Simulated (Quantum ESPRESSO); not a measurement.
# Wannier-interpolated electron–phonon scattering in ZrC (Fm-3m), part 3 of 5

How strongly do phonons scatter the electrons of ZrC (Fm-3m), and how dense must the meshes be?

Quantum ESPRESSO 7.5; DFT LDA, scalar-relativistic, plane waves, PseudoDojo 0.4.1 norm-conserving pseudopotentials.

So far, highest frequency, solved or plainly interpolated (cm⁻¹): step 4 (phonons on the coarse mesh) 649.

## Step 7: Wannier functions and couplings

Projections Zr s, d and C p start 9 Wannier functions; states up to 2.5 eV over the Fermi level are frozen. Hamiltonian, force constants and couplings go to real space.

epw1.in

```
--
 &inputepw
    prefix='x',
    outdir='./tmp',
    dvscf_dir='./save',
    elph=.true.,
    etf_mem=1,
    nbndsub=9,
    bands_skipped='exclude_bands = 1-4',
    use_ws=.true.,
    vme='wannier',
    asr_typ='crystal',
    nk1=9,
    nk2=9,
    nk3=9,
    nq1=3,
    nq2=3,
    nq3=3,
    amass(1)=91.224,
    amass(2)=12.011,
    epwwrite=.true.,
    epwread=.false.,
    wannierize=.true.,
    num_iter=200,
    dis_win_max=40.3,
    dis_froz_max=17.799,
    proj(1)='Zr:s;d',
    proj(2)='C:p',
    wdata(1)='dis_num_iter = 600',
    wdata(2)='guiding_centres = .true.',
    wdata(3)='num_print_cycles = 50',
    wdata(4)='dis_mix_ratio = 0.7',
    band_plot=.true.,
    filkf='path.dat',
    filqf='path.dat',
    fsthick=100.0,
    efermi_read=.true.,
    fermi_energy=15.2993,
 /
```

Launch:

```bash
$ OMP_NUM_THREADS=1 mpirun -n 8 epw.x -nk 8 -in epw1.in > epw1.out
```

Log:

```text
[the first part of the log is left out]
     Number of WS vectors for phonons       81
     Number of WS vectors for electron-phonon       72
     Maximum number of cores for efficient parallelization      144
     Inside velocity step 1
     Velocity matrix elements calculated
     Writing Hamiltonian, Dynamical matrix and EP vertex in Wann rep to file
     ===================================================================
     Memory usage:  VmHWM =       280Mb
                   VmPeak =      1012Mb
     ===================================================================
     Using q-mesh file: path.dat
     WARNING: q-point weigths do not add up to 1 [loadqmesh_serial]
     Size of q point mesh for interpolation:         37
     Using k-mesh file: path.dat
     WARNING: k-point weigths do not add up to 1 [loadkmesh_para]
     Size of k point mesh for interpolation:         37
     Fermi energy coarse grid =  15.299329 eV
     ===================================================================
     Fermi energy is read from the input file: Ef =  15.299300 eV
     ===================================================================
     Skipping    4 occupied bands:
     The Fermi level will be determined with   8.00000 electrons
              ibndmin =     1  ebndmin =     4.022 eV
              ibndmax =     9  ebndmax =    25.891 eV
     Number of ep-matrix elements per pool :         2430 ~=   18.98 Kb (@ 8 bytes/ DP)
     We only need to compute       37 q-points
     ===================================================================
     Memory usage:  VmHWM =       280Mb
                   VmPeak =      1012Mb
     ===================================================================
```

It took 11 min on 8 MPI ranks of Intel Xeon Platinum 8259CL at 2.50GHz (Skylake/Cascade Lake), shared host; 1.5 h of CPU time.

Numbers from this step:

```
r.m.s. error of the interpolated bands from 2 eV under to 1 eV over the Fermi level : 25.4 meV
largest error in that range                                                         : 107.4 meV
lowest interpolated frequency on the path                                           : 0 cm⁻¹
```

Electronic bands along the path, in eV, zero at the Fermi level; # counts the bands kept:

```tsv
point	#1	#2	#3	#4	#5	#6	#7	#8
K	-9.42	-3.09	-2.22	-1.58	1.54	5.08	5.61	7.72
halfway	-9.49	-3.46	-2.37	-1.83	2.36	3.62	4.36	5.59
Γ	-11.28	0.99	0.99	0.99	1.08	1.08	1.08	2.94
halfway	-9.93	-2.77	-1.82	-1.82	2.63	2.63	2.89	7.07
L	-7.93	-5.44	-3.04	-3.04	4.68	4.68	5.54	6.79
halfway	-8.72	-4.34	-2.53	-2.46	3.50	3.93	5.48	8.47
W	-9.34	-2.70	-2.33	-2.33	3.39	3.39	5.93	7.40
halfway	-9.76	-2.21	-2.10	-1.46	1.24	5.29	5.93	6.08
X	-10.11	-1.94	-1.90	0.14	0.14	4.68	5.92	5.92
```

The same for Wannier interpolation:

```tsv
point	#1	#2	#3	#4	#5	#6	#7	#8
K	-9.40	-3.10	-2.22	-1.58	1.59	5.21	5.78	7.89
Γ	-11.28	0.99	0.99	0.99	1.08	1.08	1.08	2.94
L	-7.93	-5.43	-3.06	-3.05	4.68	4.68	5.55	10.58
W	-9.86	-2.70	-2.38	-2.30	3.59	3.61	5.93	8.07
X	-10.03	-1.94	-1.89	0.13	0.14	4.69	5.92	5.93
```

The first set of electronic bands as a text plot (rows in eV, shown from -8.0 to 7.8 only):

```
    7.5 |****              **            **   *       ***
    6.8 |    **      *             *       ***           ***
    6.2 |      ***               **                   ***********
    5.5 |**       *   **                   ***********      ***
    4.9 |********* ***          *        ******           **   **
    4.2 |  ********   ****    **        *   *******      *
    3.5 |  *****  ***   ***  *      ****       **********
    2.9 |       **   *    ***    *****                   *
    2.2 | *       *** ****    *****                       **
    1.6 |*           ***  *  ****                           *
    0.9 |               *****                                **
    0.2 |               ***  ***                               **
   -0.4 |             ****    ***                            ***
   -1.1 |            ***        ***
   -1.7 |**       ****           ***                        *****
   -2.4 |**********                 ****       ****************
   -3.1 |*         **              *    *******     ***
   -3.7 | ***   ***                 **             *
   -4.4 |    ***                      **         **
   -5.0 |                               *** *****
   -5.7 |                                  *
   -6.4 |
   -7.0 |
   -7.7 |                                  *
         K                 Γ               L            W       X
```

Phonon branches along the path, in cm⁻¹:

```tsv
point	branch 1	branch 2	branch 3	branch 4	branch 5	branch 6
K	216	259	267	512	549	581
halfway	158	167	259	484	513	617
Γ	0	0	0	460	460	460
halfway	140	140	228	492	492	589
L	198	198	337	542	542	706
halfway	210	225	308	533	539	653
W	250	250	254	536	536	584
halfway	228	236	264	497	531	552
X	216	216	267	473	473	553
```

The phonon branches as a text plot (rows in cm⁻¹):

```
    691 |                               *******
    662 |    ***                      **       ****
    632 |  **   **                  **             *
    603 | *       *                *                ***
    573 |*         **                                  ***
    544 |*******     *           **     *************************
    515 |**  ******   **        *   ****                 *** **
    485 |       **********    ******                        *****
    456 |            ***********
    426 |
    397 |
    368 |
    338 |                                ******
    309 |  *****                      ***      *****
    279 |**     **                                  ***      ****
    250 |****     *                 **              *********
    221 |*******   **              *           *******      *****
    191 |    *****   *           **   ***********
    162 |       ***                 **
    132 |          *****        *  *
    103 |            *****    *****
     74 |             ****    **
     44 |               ***  *
     15 |                 ***
         K                 Γ               L            W       X
```

Near the Fermi level the interpolated bands miss those of pw.x by 25 meV r.m.s. and 107 meV at most, each level matched to the nearest interpolated one, which blurs fine features of the Fermi surface. Deeper down, the lowest band is missed by up to 0.6 eV.

## Step 8: Coupling and Tc: fine k 16×16×16, q 8×8×8, width 0.15 eV, window 0.55 eV

The couplings are interpolated to a fine mesh near the Fermi level; their sum gives α²F and λ, and the linearised gap equation gives Tc.

a2f-1.in

```
--
 &inputepw
    prefix='x',
    outdir='./tmp',
    dvscf_dir='./save',
    elph=.true.,
    etf_mem=1,
    nbndsub=9,
    bands_skipped='exclude_bands = 1-4',
    use_ws=.true.,
    vme='wannier',
    asr_typ='crystal',
    nk1=9,
    nk2=9,
    nk3=9,
    nq1=3,
    nq2=3,
    nq3=3,
    amass(1)=91.224,
    amass(2)=12.011,
    epwwrite=.false.,
    epwread=.true.,
    wannierize=.false.,
    nkf1=16,
    nkf2=16,
    nkf3=16,
    nqf1=8,
    nqf2=8,
    nqf3=8,
    mp_mesh_k=.true.,
    ephwrite=.true.,
    eliashberg=.true.,
    liso=.true.,
    limag=.true.,
    tc_linear=.true.,
    tc_linear_solver='power',
    fsthick=0.55,
    degaussw=0.15,
    degaussq=0.5,
    nqstep=500,
    muc=0.13,
    wscut=0.3,
    nsiter=500,
    nstemp=7,
    temps=0.5 1.0 2.0 4.0 8.0 16.0 32.0,
 /
```

Launch:

```bash
$ OMP_NUM_THREADS=1 mpirun -n 8 epw.x -nk 8 -in a2f-1.in > a2f-1.out
```

Log:

```text
[banner, memory and clock lines left out]
``:oss/
                           `.+s+.     .+ys--yh+     `./ss+.
                          -sh//yy+`   +yy   +yy    -+h+-oyy
                          -yh- .oyy/.-sh.   .syo-.:sy-  /yh
                 `.-.`    `yh+   -oyyyo.     `/syys:    oys      `.`
               `/+ssys+-` `sh+      `                   oys`   .:osyo`
               -yh- ./syyooyo`                          .sys+/oyo--yh/
               `yy+    .-:-.                             `-/+/:`  -sh-
                /yh.                                              oys
          ``..---hho---------`   .---------..`      `.-----.`    -hd+---.
       `./osmNMMMMMMMMMMMMMMMs. +NNMMMMMMMMNNmh+.   yNMMMMMNm-  oNMMMMMNmo++:`
       +sy--/sdMMMhyyyyyyyNMMh- .oyNMMmyyyyyhNMMm+` -yMMMdyyo:` .oyyNMMNhs+syy`
       -yy/   /MMM+.`-+/``mMMy-   `mMMh:`````.dMMN:` `MMMy-`-dhhy```mMMy:``+hs
        -yy+` /MMMo:-mMM+`-oo/.    mMMh:     `dMMN/`  dMMm:`dMMMMy..MMMo-.+yo`
         .sys`/MMMMNNMMMs-         mMMmyooooymMMNo:   oMMM/sMMMMMM++MMN//oh:
          `sh+/MMMhyyMMMs- `-`     mMMMMMMMMMNmy+-`   -MMMhMMMsmMMmdMMd/yy+
    `-/+++oyy-/MMM+.`/hh/.`mNm:`   mMMd+/////:-.`      NMMMMMd/:NMMMMMy:/yyo/:.`
   +os+//:-..-oMMMo:--:::-/MMMo. .-mMMd+---`           hMMMMN+. oMMMMMo. `-+osyso:`
   syo     `mNMMMMMNNNNNNNNMMMo.oNNMMMMMNNNN:`         +MMMMs:`  dMMMN/`     ``:syo
   /yh`     :syyyyyyyyyyyyyyyy+.`+syyyyyyyyo:`         .oyys:`   .oyys:`        +yh
   -yh-        ````````````````    `````````              ``        ``          oys
   -+h/------------------------::::::::://////++++++++++++++++++++++///////::::/yd:
   shdddddddddddddddddddddddddddddhhhhhhhhyyyyyssssssssssssssssyyyyyyyhhhhhhhddddh`
 Lee, H., Poncé, S., Bushick, K., Hajinazar, S., Lafuente-Bartolome, J.,Leveillee, J.,
    Lian, C., Lihm, J., Macheda, F., Mori, H., Paudyal, H., Sio, W., Tiwari, S.,
 Zacharias, M., Zhang, X., Bonini, N., Kioupakis, E., Margine, E.R., and Giustino F.,
                                                     npj Comput Mater 9, 156 (2023)
     Program EPW v.6.0
 %%%%%%%%%%%%%%%%%%%%%%%%%%%%%%%%%%%%%%%%%%%%%%%%%%%%%%%%%%%%%%%%%%%%%%%%%%%%%%
     Error in routine readin (1):
      degaussw too close to fsthick
 %%%%%%%%%%%%%%%%%%%%%%%%%%%%%%%%%%%%%%%%%%%%%%%%%%%%%%%%%%%%%%%%%%%%%%%%%%%%%%
     stopping ...
MPI_ABORT was invoked on rank 0 in communicator MPI_COMM_WORLD
  Proc: [[15631,1],0]
  Errorcode: 1
You may or may not see output from other processes, depending on
exactly when Open MPI kills them.
prterun has exited due to process rank 0 with PID 0 on node (host) calling
"abort". This may have caused other processes in the application to be
terminated by signals sent by prterun (as reported here).
```

Run time: 0.69 s. Hardware: 8 MPI ranks.

The input was rejected at the start.

The program's message: “Error in routine readin (1): degaussw too close to fsthick”

## Step 9: Resistivity: fine k 20×20×20, q 10×10×10, adaptive width, window 0.32 eV

The Boltzmann equation is solved by iteration on a fine mesh; only states within the window around the Fermi level enter.

bte-1.in

```
--
 &inputepw
    prefix='x',
    outdir='./tmp',
    dvscf_dir='./save',
    elph=.true.,
    etf_mem=1,
    nbndsub=9,
    bands_skipped='exclude_bands = 1-4',
    use_ws=.true.,
    vme='wannier',
    asr_typ='crystal',
    nk1=9,
    nk2=9,
    nk3=9,
    nq1=3,
    nq2=3,
    nq3=3,
    amass(1)=91.224,
    amass(2)=12.011,
    epwwrite=.false.,
    epwread=.true.,
    wannierize=.false.,
    nkf1=20,
    nkf2=20,
    nkf3=20,
    nqf1=10,
    nqf2=10,
    nqf3=10,
    mp_mesh_k=.true.,
    scattering=.true.,
    iterative_bte=.true.,
    epmatkqread=.false.,
    assume_metal=.true.,
    int_mob=.false.,
    carrier=.false.,
    ngaussw=-99,
    mob_maxiter=200,
    broyden_beta=0.7,
    fsthick=0.32,
    degaussw=0.0,
    nstemp=6,
    temps=150 200 273 300 400 500,
    restart=.false.,
    selecqread=.false.,
 /
```

Launch:

```bash
$ OMP_NUM_THREADS=1 mpirun -n 8 epw.x -nk 8 -in bte-1.in > bte-1.out
```

Log:

```text
[the first part of the log is left out]
     =============================================================================================
     Start solving iterative Boltzmann Transport Equation
     =============================================================================================
     Iteration number:         1
     =============================================================================================
       Temp     Fermi        DOS        Population SR                 Conductivity
        [K]      [eV]    [states/Ry] [carriers per cell]               [Ohm.cm]^-1
     =============================================================================================
      150.000  15.3494   0.11301E+01   0.88925E-15    0.796523E+05   -0.527886E-12    0.513890E-12
                                      -0.41113E-14    0.650965E-12    0.796523E+05    0.514010E-12
                                       0.38846E-14   -0.693313E-12   -0.111891E-11    0.796523E+05
      200.000  15.3483   0.29995E+01   0.20850E-17    0.598192E+05    0.634743E-12   -0.424153E-12
                                       0.77091E-14   -0.195651E-12    0.598192E+05    0.287546E-11
                                       0.58262E-14   -0.312813E-13    0.108944E-11    0.598192E+05
      273.000  15.3465   0.93152E+01  -0.88523E-15    0.416883E+05    0.309878E-13   -0.913278E-13
                                       0.16584E-14   -0.271403E-12    0.416883E+05   -0.423721E-12
                                      -0.32251E-14   -0.306134E-13    0.102964E-11    0.416883E+05
      300.000  15.3458   0.10206E+02   0.44716E-15    0.373421E+05   -0.392376E-12    0.332500E-12
                                       0.17972E-14    0.259096E-15    0.373421E+05    0.305820E-13
                                       0.15415E-16   -0.151325E-12   -0.303686E-13    0.373421E+05
      400.000  15.3434   0.31545E+01   0.29005E-17    0.273617E+05   -0.615219E-13   -0.901953E-13
                                       0.31156E-14   -0.106881E-12    0.273617E+05    0.121006E-12
                                       0.84106E-15    0.610000E-13    0.362918E-12    0.273617E+05
      500.000  15.3413   0.14127E+01   0.55525E-17    0.222529E+05    0.262848E-13   -0.287344E-13
                                       0.31225E-16    0.111653E-13    0.222529E+05    0.333189E-12
                                      -0.19775E-16    0.317437E-13    0.912769E-13    0.222529E+05
                                                      0.796523E+05    Max error
     [...]
     Iteration number:        16
     =============================================================================================
       Temp     Fermi        DOS        Population SR                 Conductivity
        [K]      [eV]    [states/Ry] [carriers per cell]               [Ohm.cm]^-1
     =============================================================================================
      150.000  15.3494   0.11301E+01   0.88909E-15    0.827281E+05    0.424580E-12   -0.937554E-12
                                      -0.37782E-14    0.182667E-12    0.827281E+05    0.467035E-14
                                       0.14876E-13    0.271064E-12   -0.123846E-12    0.827281E+05
      200.000  15.3483   0.29995E+01   0.88996E-15    0.616963E+05   -0.256492E-12    0.302128E-12
                                       0.57107E-14   -0.317679E-12    0.616963E+05   -0.606771E-12
                                       0.70473E-14    0.911487E-13   -0.543931E-12    0.616963E+05
      273.000  15.3465   0.93152E+01  -0.13297E-14    0.427329E+05   -0.145130E-13   -0.151275E-13
                                       0.26992E-14   -0.271427E-12    0.427329E+05    0.241550E-12
                                       0.39426E-16   -0.306014E-13    0.603521E-13    0.427329E+05
      300.000  15.3458   0.10206E+02   0.44672E-15    0.382189E+05    0.709571E-15    0.301205E-13
                                      -0.44374E-14   -0.121192E-12    0.382189E+05   -0.242504E-12
                                       0.44491E-14    0.151077E-12    0.423701E-12    0.382189E+05
      400.000  15.3434   0.31545E+01  -0.88225E-15    0.279039E+05   -0.917748E-13    0.610070E-13
                                       0.31294E-14    0.443010E-13    0.279039E+05    0.121013E-12
                                      -0.47409E-15   -0.599493E-13    0.563230E-16    0.279039E+05
      500.000  15.3413   0.14127E+01   0.44924E-15    0.226588E+05    0.111543E-13    0.317492E-13
                                       0.43715E-15    0.111543E-13    0.226588E+05    0.151761E-12
                                       0.26723E-14    0.468687E-13   -0.271587E-12    0.226588E+05
                                                      0.276952E-06    Max error
```

It took 2.5 min on 8 MPI ranks.

This step gave:

```
iterations           : 16
resistivity at 300 K : 26.17 μΩ cm
```

Resistivity, by row:

```tsv
T (K)	rho_xx (μΩ cm)	rho_yy	rho_zz	relaxation-time approximation, mean of the axes (μΩ cm)
150	12.09	12.09	12.09	10.77
200	16.21	16.21	16.21	14.62
273	23.4	23.4	23.4	21.34
300	26.17	26.17	26.17	23.93
400	35.84	35.84	35.84	32.95
500	44.13	44.13	44.13	40.64
```

ρ(300 K) = 26.2 μΩ cm; the relaxation-time start gave 23.9. One mesh does not show convergence. The largest adaptive width printed is 0.48 eV, against a window of 0.32 eV outside which no state is counted.

## Step 10: Coupling and Tc, input with a fault, fine q mesh 14×14×14, fine mesh 14×14×14

A variant of the settings follows.

bad.in

```
--
 &inputepw
    prefix='x',
    outdir='./tmp',
    dvscf_dir='./save',
    elph=.true.,
    etf_mem=1,
    nbndsub=9,
    bands_skipped='exclude_bands = 1-4',
    use_ws=.true.,
    vme='wannier',
    asr_typ='crystal',
    nk1=9,
    nk2=9,
    nk3=9,
    nq1=3,
    nq2=3,
    nq3=3,
    amass(1)=91.224,
    amass(2)=12.011,
    epwwrite=.false.,
    epwread=.true.,
    wannierize=.false.,
    nkf1=14,
    nkf2=14,
    nkf3=14,
    nqf1=14,
    nqf2=14,
    nqf3=14,
    mp_mesh_k=.true.,
    ephwrite=.true.,
    eliashberg=.true.,
    liso=.true.,
    limag=.true.,
    tc_linear=.true.,
    tc_linear_solver='power',
    fsthick=0.4,
    degaussw=0.6,
    degaussq=0.5,
    nqstep=500,
    muc=0.13,
    wscut=0.3,
    nsiter=500,
    nstemp=7,
    temps=0.5 1.0 2.0 4.0 8.0 16.0 32.0,
 /
```

Launch:

```bash
$ OMP_NUM_THREADS=1 mpirun -n 8 epw.x -nk 8 -in bad.in > bad.out
```

Log:

```text
[banner, memory and clock lines left out]
``:oss/
                           `.+s+.     .+ys--yh+     `./ss+.
                          -sh//yy+`   +yy   +yy    -+h+-oyy
                          -yh- .oyy/.-sh.   .syo-.:sy-  /yh
                 `.-.`    `yh+   -oyyyo.     `/syys:    oys      `.`
               `/+ssys+-` `sh+      `                   oys`   .:osyo`
               -yh- ./syyooyo`                          .sys+/oyo--yh/
               `yy+    .-:-.                             `-/+/:`  -sh-
                /yh.                                              oys
          ``..---hho---------`   .---------..`      `.-----.`    -hd+---.
       `./osmNMMMMMMMMMMMMMMMs. +NNMMMMMMMMNNmh+.   yNMMMMMNm-  oNMMMMMNmo++:`
       +sy--/sdMMMhyyyyyyyNMMh- .oyNMMmyyyyyhNMMm+` -yMMMdyyo:` .oyyNMMNhs+syy`
       -yy/   /MMM+.`-+/``mMMy-   `mMMh:`````.dMMN:` `MMMy-`-dhhy```mMMy:``+hs
        -yy+` /MMMo:-mMM+`-oo/.    mMMh:     `dMMN/`  dMMm:`dMMMMy..MMMo-.+yo`
         .sys`/MMMMNNMMMs-         mMMmyooooymMMNo:   oMMM/sMMMMMM++MMN//oh:
          `sh+/MMMhyyMMMs- `-`     mMMMMMMMMMNmy+-`   -MMMhMMMsmMMmdMMd/yy+
    `-/+++oyy-/MMM+.`/hh/.`mNm:`   mMMd+/////:-.`      NMMMMMd/:NMMMMMy:/yyo/:.`
   +os+//:-..-oMMMo:--:::-/MMMo. .-mMMd+---`           hMMMMN+. oMMMMMo. `-+osyso:`
   syo     `mNMMMMMNNNNNNNNMMMo.oNNMMMMMNNNN:`         +MMMMs:`  dMMMN/`     ``:syo
   /yh`     :syyyyyyyyyyyyyyyy+.`+syyyyyyyyo:`         .oyys:`   .oyys:`        +yh
   -yh-        ````````````````    `````````              ``        ``          oys
   -+h/------------------------::::::::://////++++++++++++++++++++++///////::::/yd:
   shdddddddddddddddddddddddddddddhhhhhhhhyyyyyssssssssssssssssyyyyyyyhhhhhhhddddh`
 Lee, H., Poncé, S., Bushick, K., Hajinazar, S., Lafuente-Bartolome, J.,Leveillee, J.,
    Lian, C., Lihm, J., Macheda, F., Mori, H., Paudyal, H., Sio, W., Tiwari, S.,
 Zacharias, M., Zhang, X., Bonini, N., Kioupakis, E., Margine, E.R., and Giustino F.,
                                                     npj Comput Mater 9, 156 (2023)
     Program EPW v.6.0
 %%%%%%%%%%%%%%%%%%%%%%%%%%%%%%%%%%%%%%%%%%%%%%%%%%%%%%%%%%%%%%%%%%%%%%%%%%%%%%
     Error in routine readin (1):
      degaussw too close to fsthick
 %%%%%%%%%%%%%%%%%%%%%%%%%%%%%%%%%%%%%%%%%%%%%%%%%%%%%%%%%%%%%%%%%%%%%%%%%%%%%%
     stopping ...
MPI_ABORT was invoked on rank 0 in communicator MPI_COMM_WORLD
  Proc: [[53111,1],0]
  Errorcode: 1
You may or may not see output from other processes, depending on
exactly when Open MPI kills them.
prterun has exited due to process rank 0 with PID 0 on node (host) calling
"abort". This may have caused other processes in the application to be
terminated by signals sent by prterun (as reported here).
```

The job ended after 0.68 s (8 MPI ranks).

The input was rejected at the start.

The program's message: “Error in routine readin (1): degaussw too close to fsthick”

The fault put into the input: a delta width larger than the window.

(Part 3 of 5 ends here.)

[The logs of pw.x and epw.x are selected lines.]

[Logs are printed without paths, hosts, clocks, repeated set-up lines and the standing remarks that a program may print on its own settings, such as how far it seeks lower states.]

[Hosts, paths, dates, database ids (printed as entryN), source tags and the programs' standing remarks are cut or masked in the printed files.]
